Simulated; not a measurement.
# Au in Cu(100), 2x2: scattering by a point defect, part 3 of 3

How strong a scatterer is Au in Cu(100), 2x2, and does relaxation matter?

unnamed code; plane-wave DFT, PBE, PAW files; ballistic transport by layer matching (Landauer), zero bias; PAW set soft_1 (the session's first sound run).

So far, resistivity per at.% scaled from this dense plane, with the factor 3/4 for isotropic scattering (µΩ cm): step 3 (resistance at ideal sites) 0.348.

### Step 5. Transmission after relaxation, relaxed yes

The transmission is solved again on the relaxed atoms.

This step: plane-wave DFT, PBE, PAW files; ballistic transport by layer matching (Landauer), zero bias; PAW set soft_1.

File input.yaml:

```yaml
crystal:
  lattice:
    - [5.1123254594, 0.0, 0.0]
    - [0.0, 5.1123254594, 0.0]
    - [0.0, 0.0, 25.30472]
  atoms:
    - { symbol: Cu, position: [0.0, 0.0, 0.0357142857] }
    - { symbol: Cu, position: [0.0, 0.5, 0.0357142857] }
    - { symbol: Cu, position: [0.5, 0.0, 0.0357142857] }
    - { symbol: Cu, position: [0.5, 0.5, 0.0357142857] }
    - { symbol: Cu, position: [0.25, 0.25, 0.1071428571] }
    - { symbol: Cu, position: [0.25, 0.75, 0.1071428571] }
    - { symbol: Cu, position: [0.75, 0.25, 0.1071428571] }
    - { symbol: Cu, position: [0.75, 0.75, 0.1071428571] }
    - { symbol: Cu, position: [0.0, 0.0, 0.1785714286] }
    - { symbol: Cu, position: [0.0, 0.5, 0.1785714286] }
    - { symbol: Cu, position: [0.5, 0.0, 0.1785714286] }
    - { symbol: Cu, position: [0.5, 0.5, 0.1785714286] }
    - { symbol: Cu, position: [0.25, 0.25, 0.25] }
    - { symbol: Cu, position: [0.25, 0.75, 0.25] }
    - { symbol: Cu, position: [0.75, 0.25, 0.25] }
    - { symbol: Cu, position: [0.75, 0.75, 0.25] }
    - { symbol: Cu, position: [0.0002038503, 0.0002038503, 0.3202630943] }
    - { symbol: Cu, position: [0.0002038503, 0.4997961497, 0.3202630943] }
    - { symbol: Cu, position: [0.4997961497, 0.0002038503, 0.3202630943] }
    - { symbol: Cu, position: [0.4997961497, 0.4997961497, 0.3202630943] }
    - { symbol: Cu, position: [0.25, 0.25, 0.3909941453] }
    - { symbol: Cu, position: [0.25, 0.75, 0.3905373955] }
    - { symbol: Cu, position: [0.75, 0.25, 0.3905373955] }
    - { symbol: Cu, position: [0.75, 0.75, 0.3902732347] }
    - { symbol: Cu, position: [-0.004424992, -0.004424992, 0.4609653111] }
    - { symbol: Cu, position: [-0.004424992, 0.504424992, 0.4609653111] }
    - { symbol: Cu, position: [0.504424992, -0.004424992, 0.4609653111] }
    - { symbol: Cu, position: [0.504424992, 0.504424992, 0.4609653111] }
    - { symbol: Au, position: [0.25, 0.25, 0.535150455] }
    - { symbol: Cu, position: [0.25, 0.75, 0.5351558446] }
    - { symbol: Cu, position: [0.75, 0.25, 0.5351558446] }
    - { symbol: Cu, position: [0.75, 0.75, 0.5351573351] }
    - { symbol: Cu, position: [-0.0044083608, -0.0044083608, 0.6093433926] }
    - { symbol: Cu, position: [-0.0044083608, 0.5044083608, 0.6093433926] }
    - { symbol: Cu, position: [0.5044083608, -0.0044083608, 0.6093433926] }
    - { symbol: Cu, position: [0.5044083608, 0.5044083608, 0.6093433926] }
    - { symbol: Cu, position: [0.25, 0.25, 0.6793401728] }
    - { symbol: Cu, position: [0.25, 0.75, 0.6797701296] }
    - { symbol: Cu, position: [0.75, 0.25, 0.6797701296] }
    - { symbol: Cu, position: [0.75, 0.75, 0.6800086199] }
    - { symbol: Cu, position: [0.0, 0.0, 0.75] }
    - { symbol: Cu, position: [0.0, 0.5, 0.75] }
    - { symbol: Cu, position: [0.5, 0.0, 0.75] }
    - { symbol: Cu, position: [0.5, 0.5, 0.75] }
    - { symbol: Cu, position: [0.25, 0.25, 0.8214285714] }
    - { symbol: Cu, position: [0.25, 0.75, 0.8214285714] }
    - { symbol: Cu, position: [0.75, 0.25, 0.8214285714] }
    - { symbol: Cu, position: [0.75, 0.75, 0.8214285714] }
    - { symbol: Cu, position: [0.0, 0.0, 0.8928571429] }
    - { symbol: Cu, position: [0.0, 0.5, 0.8928571429] }
    - { symbol: Cu, position: [0.5, 0.0, 0.8928571429] }
    - { symbol: Cu, position: [0.5, 0.5, 0.8928571429] }
    - { symbol: Cu, position: [0.25, 0.25, 0.9642857143] }
    - { symbol: Cu, position: [0.25, 0.75, 0.9642857143] }
    - { symbol: Cu, position: [0.75, 0.25, 0.9642857143] }
    - { symbol: Cu, position: [0.75, 0.75, 0.9642857143] }
kpoints:
  mp_grid: { grid: [4, 4, 1] }
hamiltonian:
  xc: pbe
  pseudopotentials: { kind: paw, paw: { folder: soft_1 } }
scf:
  occupations: { method: fermi_dirac, width: 0.1 }
output:
  transmission: { leads: [[0, 4]], kmesh: [8, 8], e_range: [-0.05, 0.05], de: 0.05 }
  write_potential: true
  write_density: true
  volumetric_format: npy
```

Command:

```
$ dft run input.yaml --threads 4 --pin off --max-ram 15360MiB --backend cpu --events-out ev --progress --plain --runs-dir out
```

Numbers of over 12 decimals in the logs are rounded to 6 here.

The log of the run:

```text
[...]
Crystal: 56 atoms, lattice volume = 661.361 Å³
Basis set: ecut = 420 eV, 12885 PW (Γ)
Bands: 639, of which v1, the nominal top of the filled ones, is band 532 counted from 1 (531 counted from 0)
Symmetry: 8 space group operations
[...]
k-points: 6 of 16
[...]
SCF iter   1: F=—  HF=-377595.394844 eV  |F-HF|=—  |Δ(HF+E_count)|=         —  Δρ=2.64e-1  dr2=7.04e2  ethr=3.10e-3  ⟨swp⟩=4.7  Hψ=11264  notcnv=0  defer=19
[...]
SCF iter  18: F=-377535.949345 eV  HF=-377535.949345 eV  |F-HF|=4.67e-8  |Δ(HF+E_count)|=   1.23e-8  Δρ=1.69e-6  dr2=4.71e-8  ethr=9.40e-12  ⟨swp⟩=2.0  Hψ=7053  notcnv=0
SCF 1 converged in 18 iterations: F = -377535.949345 eV  dr2 = 4.71e-8
[...]
transmission: 63 of 600 steps passed
transmission: 120 of 600 steps passed
[...]
transmission: 600 of 600 steps passed
SCF converged after 18 iterations
Free energy (F): -377535.949345 eV
[...]
Internal energy: -377535.236692 eV  (E = F + TS)
E sigma→0 (E₀):  -377535.593018 eV
Entropy (-TS):   -0.712653 eV (-12.726 meV/atom)
Fermi energy:    16.690558 eV
[...]
--- Band table (eV; the first three rows and the last of 6) ---
  k-point 0: bands = [... 528 lower, 16.1420, 16.1646, 16.1760, 16.2921, 16.2921, 16.2931, 16.2957, 16.2976, ... 103 higher]
  k-point 1: bands = [... 528 lower, 16.5082, 16.5517, 16.6240, 16.6309, 16.6350, 16.7087, 16.8062, 16.8169, ... 103 higher]
  k-point 2: bands = [... 528 lower, 17.0686, 17.0805, 17.0828, 17.0862, 17.0868, 17.0990, 17.1106, 17.1405, ... 103 higher]
  k-point 5: bands = [... 528 lower, 15.9088, 15.9362, 15.9440, 15.9440, 16.8845, 16.8903, 16.8921, 16.8921, ... 103 higher]
--- Transmission ---
  basis      : 225 plane waves across, 40 finite elements along
  points     : 15, standing for a mesh of 8 x 8
[...]
channels       : 3.703125e0 a spin
[...]
junction   : crystal 0 to crystal 0, 0.70 to 24.20 Å
    transmission   : 3.552719e0 a spin
[...]
```

Wall time 2.3 min (4 threads of Intel Xeon 6975P-C (Granite Rapids), shared host); peak memory 6.6 GiB.

Numbers from this step:

* free energy: -377535.9493 eV
* energy at zero smearing: -377535.5930 eV
* transmission per spin nearest the Fermi level: 3.553
* open channels per spin nearest the Fermi level: 3.703
* step of the lead's potential: 0.8 meV

Per spin. The transmission, zone mean by energy, zero at the Fermi level:

| energy (eV) | transmission, zone mean |
| --- | --- |
| -0.0500 | 3.53 |
| 0.0000 | 3.55 |
| 0.0500 | 3.56 |

Transmission over k1 and k2. At 0.0000 eV from the Fermi level.

Values, 8 rows by 8 columns:
```
3.90 3.91 3.93 3.94 3.43 3.94 3.93 3.91
3.92 3.93 3.95 3.96 3.00 3.96 3.95 3.93
3.94 3.94 3.96 2.98 1.96 2.98 3.96 3.94
1.99 3.43 3.00 1.96 0.94 1.96 3.00 3.43
3.94 3.94 3.96 2.98 1.96 2.98 3.96 3.94
3.92 3.93 3.95 3.96 3.00 3.96 3.95 3.93
3.90 3.91 3.93 3.94 3.43 3.94 3.93 3.91
3.89 3.90 3.92 3.94 1.99 3.94 3.92 3.90
```
Columns: k1 (b1) from -0.5 to 0.375; rows upwards: k2 (b2) from -0.5 to 0.375.

Over the solved energies the transmission per spin lies between 3.53 and 3.56, out of 3.70 channels of the lead on average (up to 3.70).

### Step 6. Resistance after relaxation

This step: plane-wave DFT, PBE, PAW files; ballistic transport by layer matching (Landauer), zero bias; area resistance of the defect plane and resistivity an atomic per cent; PAW set soft_1.

Numbers from this step:

```
area resistance                                                                                 : 0.04067 fΩ m²
T over the leads' mean channel count                                                            : 0.9573
resistivity per at.% scaled from this dense plane, with the factor 3/4 for isotropic scattering : 0.6751 µΩ cm
```

Averaged over the energies near the Fermi level, 95.7 % of the channels pass, which makes 0.0407 fΩ m², against 0.0210 on ideal sites.

### Step 7. Results

```
share of channels that pass, rigid                                : 0.978
area resistance, rigid                                            : 0.0210 fΩ m²
resistivity per at.% from the area resistance, times 3/4, rigid   : 0.348 µΩ cm
share of channels that pass, relaxed                              : 0.957
area resistance, relaxed                                          : 0.0407 fΩ m²
resistivity per at.% from the area resistance, times 3/4, relaxed : 0.675 µΩ cm
```

The plane of defects adds 0.041 fΩ m². Scaled to one atomic per cent that is 0.90 µΩ cm as it stands and 0.68 with the factor 3/4 for isotropic scattering on a spherical Fermi surface. These are rough estimates of the dilute value, not bounds. One Au in each 2x2 cell reflects 4.3 % of the lead's channels. The relaxed cell differs by 94 % in resistance; between the two runs the lead's own channel count goes from 3.62 to 3.70, so sampling may have a part in it. The defects form a dense periodic sheet that scatters coherently, unlike a dilute random alloy. T and N are means over the solved energies nearest the Fermi level. Spin-orbit coupling is left out, which matters for Au.

[Logs are printed without paths, hosts, clocks, repeated set-up lines and the standing remarks that a program may print on its own settings, such as how far it seeks lower states.]

[Hosts, paths, dates, database ids (printed as entryN), source tags and the programs' standing remarks are cut or masked in the printed files.]
